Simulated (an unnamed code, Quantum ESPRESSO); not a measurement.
## KNaF2 (invented, alpha-NaFeO2 type): band edges in two programs

Wanted: the same band-edge quantities of KNaF2 (invented, alpha-NaFeO2 type) from two programs at one cell.

Calculated with Quantum ESPRESSO 7.5 and the unnamed code; DFT PBEsol, scalar-relativistic, plane waves, GBRV ultrasoft pseudopotentials, in the first sound run; inputs show where later runs differ.

### Step 1. Starting point

Symmetry: R-3m, No. 166, trigonal system. The conventional cell has a = 3.502 Å, b = 3.502 Å, c = 17.404 Å, α = 90.00°, β = 90.00°, γ = 120.00°. Na has 6 F at 2.39 Å nearest. Nearest to K lie 6 F at 2.59 Å. F has 3 Na at 2.39 Å and 3 K at 2.59 Å nearest. Farther neighbours and most contacts between anions are not listed.

Structure file:

```cif
data_structure
_symmetry_space_group_name_H-M 'R-3m:H'
_symmetry_Int_Tables_number 166
_cell_length_a 3.5019
_cell_length_b 3.5019
_cell_length_c 17.4040
_cell_angle_alpha 90.000
_cell_angle_beta 90.000
_cell_angle_gamma 120.000
_cell_volume 184.84
loop_
_atom_site_label
_atom_site_type_symbol
_atom_site_symmetry_multiplicity
_atom_site_Wyckoff_symbol
_atom_site_fract_x
_atom_site_fract_y
_atom_site_fract_z
_atom_site_occupancy
Na1 Na 3 a 0.00000 0.00000 0.00000 1
K1 K 3 b 0.66667 0.33333 0.83333 1
F1 F 6 c 0.33333 0.66667 0.92645 1
```

### Step 2. Ground state, Quantum ESPRESSO

The self-consistent density of the unstrained cell, on which its band runs build.

File scf.in:

```
 &control
    calculation='scf',
    prefix='x',
    outdir='./tmp',
    pseudo_dir='./pseudo',
    tprnfor=.true.,
    tstress=.true.,
 /
 &system
    ibrav=0,
    nat=4,
    ntyp=3,
    ecutwfc=45.0,
    ecutrho=270.0,
    occupations='fixed',
    nbnd=18,
 /
 &electrons
    conv_thr=1.0d-12,
    mixing_beta=0.7,
    electron_maxstep=100,
 /
ATOMIC_SPECIES
 Na     22.9898  Na.upf
 K      39.0983  K.upf
 F      18.9984  F.upf
CELL_PARAMETERS angstrom
     1.750965022    1.010920127    5.801331318
    -1.750965022    1.010920127    5.801331318
     0.000000000   -2.021840254    5.801331318
ATOMIC_POSITIONS crystal
 Na     0.000000000   0.000000000   0.000000000
 K      0.500000000   0.500000000   0.500000000
 F      0.259784752   0.259784752   0.259784752
 F      0.740215248   0.740215248   0.740215248
K_POINTS automatic
 6 6 6 0 0 0
```

Launch:

```
OMP_NUM_THREADS=1 mpirun -n 4 pw.x -nk 4 -in scf.in > scf.out
```

Log:

```text
Program PWSCF v.7.5

     This program is part of the open-source Quantum ESPRESSO suite
     for quantum simulation of materials; please cite
         "P. Giannozzi et al., J. Phys.:Condens. Matter 21 395502 (2009);
         "P. Giannozzi et al., J. Phys.:Condens. Matter 29 465901 (2017);
         "P. Giannozzi et al., J. Chem. Phys. 152 154105 (2020);
     in publications or presentations arising from this work. More details at

     Message from routine setup:
     using ibrav=0 with symmetry is DISCOURAGED, use correct ibrav instead

     G-vector sticks info
     --------------------
     sticks:   dense  smooth     PW     G-vecs:    dense   smooth      PW
     Sum        1587    1053    343                31101    16949    3075

     Using Slab Decomposition

     bravais-lattice index     =            0
     lattice parameter (alat)  =      11.6096  a.u.
     unit-cell volume          =     415.7860 (a.u.)^3
     number of atoms/cell      =            4
     number of atomic types    =            3
     number of electrons       =        32.00
     number of Kohn-Sham states=           18
     kinetic-energy cutoff     =      45.0000  Ry
     charge density cutoff     =     270.0000  Ry
     scf convergence threshold =      1.0E-12
     mixing beta               =       0.7000
     number of iterations used =            8  plain     mixing
     Exchange-correlation= SLA  PW   PSX  PSC
                           (   1   4  10   8   0   0   0)

     celldm(1)=  11.609639  celldm(2)=   0.000000  celldm(3)=   0.000000
     celldm(4)=   0.000000  celldm(5)=   0.000000  celldm(6)=   0.000000

     crystal axes: (cart. coord. in units of alat)
               a(1) = (   0.285008   0.164550   0.944295 )
               a(2) = (  -0.285008   0.164550   0.944295 )
               a(3) = (   0.000000  -0.329099   0.944295 )

     reciprocal axes: (cart. coord. in units 2 pi/alat)
               b(1) = (  1.754334  1.012865  0.352997 )
               b(2) = ( -1.754334  1.012865  0.352997 )
               b(3) = ( -0.000000 -2.025731  0.352997 )

     PseudoPot. # 1 for Na read from file:
     ./pseudo/Na.upf
     Pseudo is Ultrasoft, Zval =  9.0
     Using radial grid of  819 points,  5 beta functions with:
                l(1) =   0
                l(2) =   0
                l(3) =   1
                l(4) =   1
                l(5) =   2
     Q(r) pseudized with  8 coefficients,  rinner =    1.250   1.250   1.250
                                                       1.250   1.250

     PseudoPot. # 2 for K  read from file:
     ./pseudo/K.upf
     Pseudo is Ultrasoft + core correction, Zval =  9.0
     Using radial grid of  841 points,  6 beta functions with:
                l(1) =   0
                l(2) =   0
                l(3) =   1
                l(4) =   1
                l(5) =   2
                l(6) =   2
     Q(r) pseudized with  6 coefficients,  rinner =    1.500   1.500   1.500
                                                       1.500   1.500

     PseudoPot. # 3 for F  read from file:
     ./pseudo/F.upf
     Pseudo is Ultrasoft, Zval =  7.0
     Using radial grid of  799 points,  4 beta functions with:
                l(1) =   0
                l(2) =   0
                l(3) =   1
                l(4) =   1
     Q(r) pseudized with  8 coefficients,  rinner =    0.950   0.950   0.950

     atomic species   valence    mass     pseudopotential
     Na                9.00    22.98980     Na( 1.00)
     K                 9.00    39.09830     K ( 1.00)
     F                 7.00    18.99840     F ( 1.00)

     12 Sym. Ops., with inversion, found

   Cartesian axes

     site n.     atom                  positions (alat units)
         1        Na     tau(   1) = (   0.0000000   0.0000000   0.0000000  )
         2        K      tau(   2) = (   0.0000000   0.0000000   1.4164430  )
         3        F      tau(   3) = (   0.0000000   0.0000000   0.7359406  )
         4        F      tau(   4) = (  -0.0000000  -0.0000000   2.0969454  )

     number of k points=    32
                       cart. coord. in units 2pi/alat
        k(    1) = (   0.0000000   0.0000000   0.0000000), wk =   0.0092593
        k(    2) = (  -0.0000000  -0.3376218   0.0588328), wk =   0.0555556
        k(    3) = (  -0.0000000  -0.6752436   0.1176656), wk =   0.0555556
        k(    4) = (   0.0000000   1.0128654  -0.1764985), wk =   0.0277778
        k(    5) = (  -0.2923891  -0.1688109   0.1176656), wk =   0.0555556
        k(    6) = (  -0.2923891  -0.5064327   0.1764985), wk =   0.1111111
        k(    7) = (  -0.2923891   1.1816763  -0.1176656), wk =   0.1111111
        k(    8) = (  -0.2923891   0.8440545  -0.0588328), wk =   0.1111111
        k(    9) = (  -0.2923891   0.5064327   0.0000000), wk =   0.0555556
        k(   10) = (  -0.5847781  -0.3376218   0.2353313), wk =   0.0555556
        k(   11) = (  -0.5847781   1.3504872  -0.0588328), wk =   0.1111111
        k(   12) = (  -0.5847781   1.0128654  -0.0000000), wk =   0.0555556
        k(   13) = (   0.8771672   0.5064327  -0.3529969), wk =   0.0277778
        k(   14) = (  -0.0000000   0.0000000   0.1764985), wk =   0.0185185
        k(   15) = (  -0.0000000  -0.3376218   0.2353313), wk =   0.0555556
        k(   16) = (  -0.0000000   1.3504872  -0.0588328), wk =   0.0555556
[...]
k(   25) = (   1.1695562  -0.0000000  -0.1764985), wk =   0.0555556
        k(   26) = (   0.8771672   0.5064327  -0.1764985), wk =   0.0555556
        k(   27) = (  -0.0000000   0.0000000   0.3529969), wk =   0.0185185
        k(   28) = (  -0.0000000   1.6881090   0.0588328), wk =   0.0555556
        k(   29) = (  -0.0000000   1.3504872   0.1176656), wk =   0.0555556
        k(   30) = (   1.4619453   0.8440545  -0.2353313), wk =   0.0555556
        k(   31) = (   1.4619453   0.5064327  -0.1764985), wk =   0.0555556
        k(   32) = (   0.0000000   0.0000000  -0.5294954), wk =   0.0092593

     Dense  grid:    31101 G-vectors     FFT dimensions: (  64,  64,  64)

     Smooth grid:    16949 G-vectors     FFT dimensions: (  50,  50,  50)

     Initial potential from superposition of free atoms

     starting charge      31.4899, renormalised to      32.0000
     Starting wfcs are   21 randomized atomic wfcs

     per-process dynamical memory:    48.5 Mb

     Self-consistent Calculation

     iteration #  1     ecut=    45.00 Ry     beta= 0.70
     Davidson diagonalization with overlap
     ethr =  1.00E-02,  avg # of iterations =  3.9

     total energy              =    -249.36343659 Ry
     estimated scf accuracy    <       0.37875309 Ry

[...]
estimated scf accuracy    <       0.00002713 Ry

     iteration #  7     ecut=    45.00 Ry     beta= 0.70
     Davidson diagonalization with overlap
     ethr =  2.57E-08,  avg # of iterations =  4.0

     total energy              =    -249.58215494 Ry
     estimated scf accuracy    <       0.00000195 Ry

     iteration #  8     ecut=    45.00 Ry     beta= 0.70
     Davidson diagonalization with overlap
     ethr =  6.10E-09,  avg # of iterations =  3.0

     total energy              =    -249.58215552 Ry
     estimated scf accuracy    <       0.00000013 Ry

     iteration #  9     ecut=    45.00 Ry     beta= 0.70
     Davidson diagonalization with overlap
     ethr =  3.93E-10,  avg # of iterations =  3.3

     total energy              =    -249.58215554 Ry
     estimated scf accuracy    <       0.00000001 Ry

     iteration # 10     ecut=    45.00 Ry     beta= 0.70
     Davidson diagonalization with overlap
     ethr =  3.57E-11,  avg # of iterations =  3.9

     total energy              =    -249.58215555 Ry
     estimated scf accuracy    <          4.2E-11 Ry

     iteration # 11     ecut=    45.00 Ry     beta= 0.70
     Davidson diagonalization with overlap
     ethr =  1.30E-13,  avg # of iterations =  6.1

     total energy              =    -249.58215555 Ry
     estimated scf accuracy    <          7.0E-11 Ry

     iteration # 12     ecut=    45.00 Ry     beta= 0.70
     Davidson diagonalization with overlap
     ethr =  1.30E-13,  avg # of iterations =  3.6

     total energy              =    -249.58215555 Ry
     estimated scf accuracy    <          1.2E-12 Ry

     iteration # 13     ecut=    45.00 Ry     beta= 0.70
     Davidson diagonalization with overlap
     ethr =  1.00E-13,  avg # of iterations =  1.0

     End of self-consistent calculation

          k = 0.0000 0.0000 0.0000 (  2111 PWs)   bands (ev):

   -45.6613 -24.5947 -18.0724 -17.7152 -17.7152 -17.4389 -17.1300  -7.9790
    -7.8169  -7.8169   0.1666   0.9915   0.9915   1.3054   1.3054   1.3567
     7.4231  10.6285

          k =-0.0000-0.3376 0.0588 (  2108 PWs)   bands (ev):

   -45.6604 -24.5619 -18.0236 -17.8453 -17.7190 -17.3166 -17.1631  -8.0142
    -7.9809  -7.8656   0.3196   0.9288   0.9724   1.0053   1.2685   1.2744
     8.2116  10.8521

          k =-0.0000-0.6752 0.1177 (  2131 PWs)   bands (ev):

   -45.6586 -24.4952 -18.0281 -17.8690 -17.7265 -17.3132 -17.1238  -8.3441
    -8.0256  -7.9611   0.3537   0.6708   0.8557   0.9125   1.1709   1.2167
     9.8888  10.3629

          k = 0.0000 1.0129-0.1765 (  2122 PWs)   bands (ev):

   -45.6576 -24.4613 -18.0775 -17.7857 -17.7302 -17.4062 -17.0577  -8.5059
    -8.0425  -8.0076   0.3225   0.5080   0.7909   0.8740   1.1995   1.2188
     9.9698  11.4832

          k =-0.2924-0.1688 0.1177 (  2109 PWs)   bands (ev):

   -45.6604 -24.5619 -18.0195 -17.8486 -17.7190 -17.3286 -17.1518  -8.0142
    -7.9807  -7.8657   0.3520   0.8980   0.9945   1.0064   1.2465   1.2611
     8.2828  10.9185

          k =-0.2924-0.5064 0.1765 (  2127 PWs)   bands (ev):

   -45.6590 -24.5120 -17.9598 -17.9444 -17.7341 -17.2197 -17.2042  -8.2232
    -8.0394  -7.9555   0.4050   0.6847   0.9211   0.9875   1.1267   1.1879
     9.5391  10.9137

          k =-0.2924 1.1817-0.1177 (  2123 PWs)   bands (ev):

   -45.6576 -24.4614 -18.0314 -17.8508 -17.7690 -17.2934 -17.1126  -8.4230
    -8.1071  -8.0359   0.3649   0.5185   0.7777   1.0114   1.0431   1.1912
    10.4880  11.2141

          k =-0.2924 0.8441-0.0588 (  2130 PWs)   bands (ev):

   -45.6576 -24.4614 -18.0320 -17.8497 -17.7692 -17.2912 -17.1153  -8.4240
    -8.1054  -8.0376   0.3068   0.6370   0.8796   0.8983   1.0476   1.1307
    10.4901  11.1213

          k =-0.2924 0.5064 0.0000 (  2131 PWs)   bands (ev):

[...]
9.4196  10.9654

          k =-0.5848-0.3376 0.2353 (  2123 PWs)   bands (ev):

[...]
9.9067  10.7456

          k =-0.5848 1.3505-0.0588 (  2123 PWs)   bands (ev):

[...]
10.3778  11.5204

          k =-0.5848 1.0129-0.0000 (  2131 PWs)   bands (ev):

[...]
11.1879  11.3335

          k = 0.8772 0.5064-0.3530 (  2116 PWs)   bands (ev):

[...]
9.8553  12.0539

          k =-0.0000 0.0000 0.1765 (  2123 PWs)   bands (ev):

[...]
7.6398  10.4625

          k =-0.0000-0.3376 0.2353 (  2111 PWs)   bands (ev):

[...]
k =-0.0000 1.3505-0.0588 (  2109 PWs)   bands (ev):

[...]
k =-0.0000 1.0129-0.0000 (  2120 PWs)   bands (ev):

[...]
k =-0.0000 0.6752 0.0588 (  2124 PWs)   bands (ev):

[...]
k =-0.2924-0.1688 0.2942 (  2106 PWs)   bands (ev):

[...]
k =-0.2924 1.5193 0.0000 (  2118 PWs)   bands (ev):

[...]
k =-0.2924 1.1817 0.0588 (  2122 PWs)   bands (ev):

[...]
k =-0.2924 0.8441 0.1177 (  2124 PWs)   bands (ev):

[...]
k = 1.1696 0.6752-0.2942 (  2112 PWs)   bands (ev):

[...]
k = 1.1696 0.3376-0.2353 (  2128 PWs)   bands (ev):

[...]
k = 1.1696-0.0000-0.1765 (  2128 PWs)   bands (ev):

[...]
11.1925  11.3268

          k = 0.8772 0.5064-0.1765 (  2131 PWs)   bands (ev):

[...]
9.8837  11.8402

          k =-0.0000 0.0000 0.3530 (  2097 PWs)   bands (ev):

[...]
8.2257   9.8993

          k =-0.0000 1.6881 0.0588 (  2106 PWs)   bands (ev):

[...]
9.0514   9.9696

          k =-0.0000 1.3505 0.1177 (  2107 PWs)   bands (ev):

   -45.6586 -24.4951 -18.0374 -17.8653 -17.7265 -17.2915 -17.1406  -8.3437
    -8.0188  -7.9611   0.2999   0.4516   0.9737   1.0914   1.1537   1.2248
    10.0823  10.5910

          k = 1.4619 0.8441-0.2353 (  2109 PWs)   bands (ev):

   -45.6604 -24.5618 -18.0008 -17.8636 -17.7190 -17.3662 -17.1187  -8.0112
    -7.9770  -7.8660   0.4133   0.7356   1.1143   1.1200   1.1242   1.2056
     9.2885   9.7972

          k = 1.4619 0.5064-0.1765 (  2112 PWs)   bands (ev):

   -45.6590 -24.5119 -17.9665 -17.9400 -17.7341 -17.2265 -17.1958  -8.2207
    -8.0370  -7.9543   0.3620   0.5551   0.9410   1.0207   1.1973   1.2440
    10.2170  10.4388

          k = 0.0000 0.0000-0.5295 (  2124 PWs)   bands (ev):

   -45.6613 -24.5947 -18.0377 -17.7153 -17.7153 -17.5367 -17.0671  -7.9753
    -7.8174  -7.8174   0.5192   0.8628   1.1405   1.1405   1.1529   1.1529
     8.9249   9.1778

     highest occupied, lowest unoccupied level (ev):     1.3567    7.4231

!    total energy              =    -249.58215555 Ry
     estimated scf accuracy    <          5.8E-13 Ry

     The total energy is the sum of the following terms:
     one-electron contribution =    -133.47772699 Ry
     hartree contribution      =      80.75660315 Ry
     xc contribution           =     -41.72034203 Ry
     ewald contribution        =    -155.14068967 Ry

     convergence has been achieved in  13 iterations

     Forces acting on atoms (cartesian axes, Ry/au):

     atom    1 type  1   force =    -0.00000000   -0.00000000   -0.00000000
     atom    2 type  2   force =    -0.00000000    0.00000000    0.00000000
     atom    3 type  3   force =    -0.00000000   -0.00000000   -0.00001337
     atom    4 type  3   force =    -0.00000000    0.00000000    0.00001337

     Total force =     0.000019     Total SCF correction =     0.000000

     Computing stress (Cartesian axis) and pressure

          total   stress  (Ry/bohr**3)                   (kbar)     P=       -0.77
  -0.00000579   0.00000000  -0.00000000           -0.85        0.00       -0.00
   0.00000000  -0.00000579  -0.00000000            0.00       -0.85       -0.00
  -0.00000000   0.00000000  -0.00000410           -0.00        0.00       -0.60

     Writing all to output data dir ./tmp/x.save/ :
     XML data file, charge density, pseudopotentials, collected wavefunctions

   JOB DONE.
```

It took 16 s on 4 MPI ranks of Intel Xeon Platinum 8375C at 2.90GHz (Ice Lake), shared host; peak memory 0.12 GiB; 65 s of CPU time.

This step gave:

- free energy: -3395.7382 eV
- energy per atom: -848.9346 eV
- volume per atom: 15.40 Å³
- pressure: -0.07667 GPa
- gap on the ground-state mesh: 6.066 eV

At this level the gap is 6.07 eV on the k-mesh of the self-consistent run, which can miss the band edges.

[end of part 1 of 6]

[Launcher and loader lines and one remark on files are left out of these logs.]

[Logs are printed without paths, hosts, clocks, repeated set-up lines and the standing remarks that a program may print on its own settings, such as how far it seeks lower states.]

[Hosts, paths, dates, database ids (printed as entryN), source tags and the programs' standing remarks are cut or masked in the printed files.]
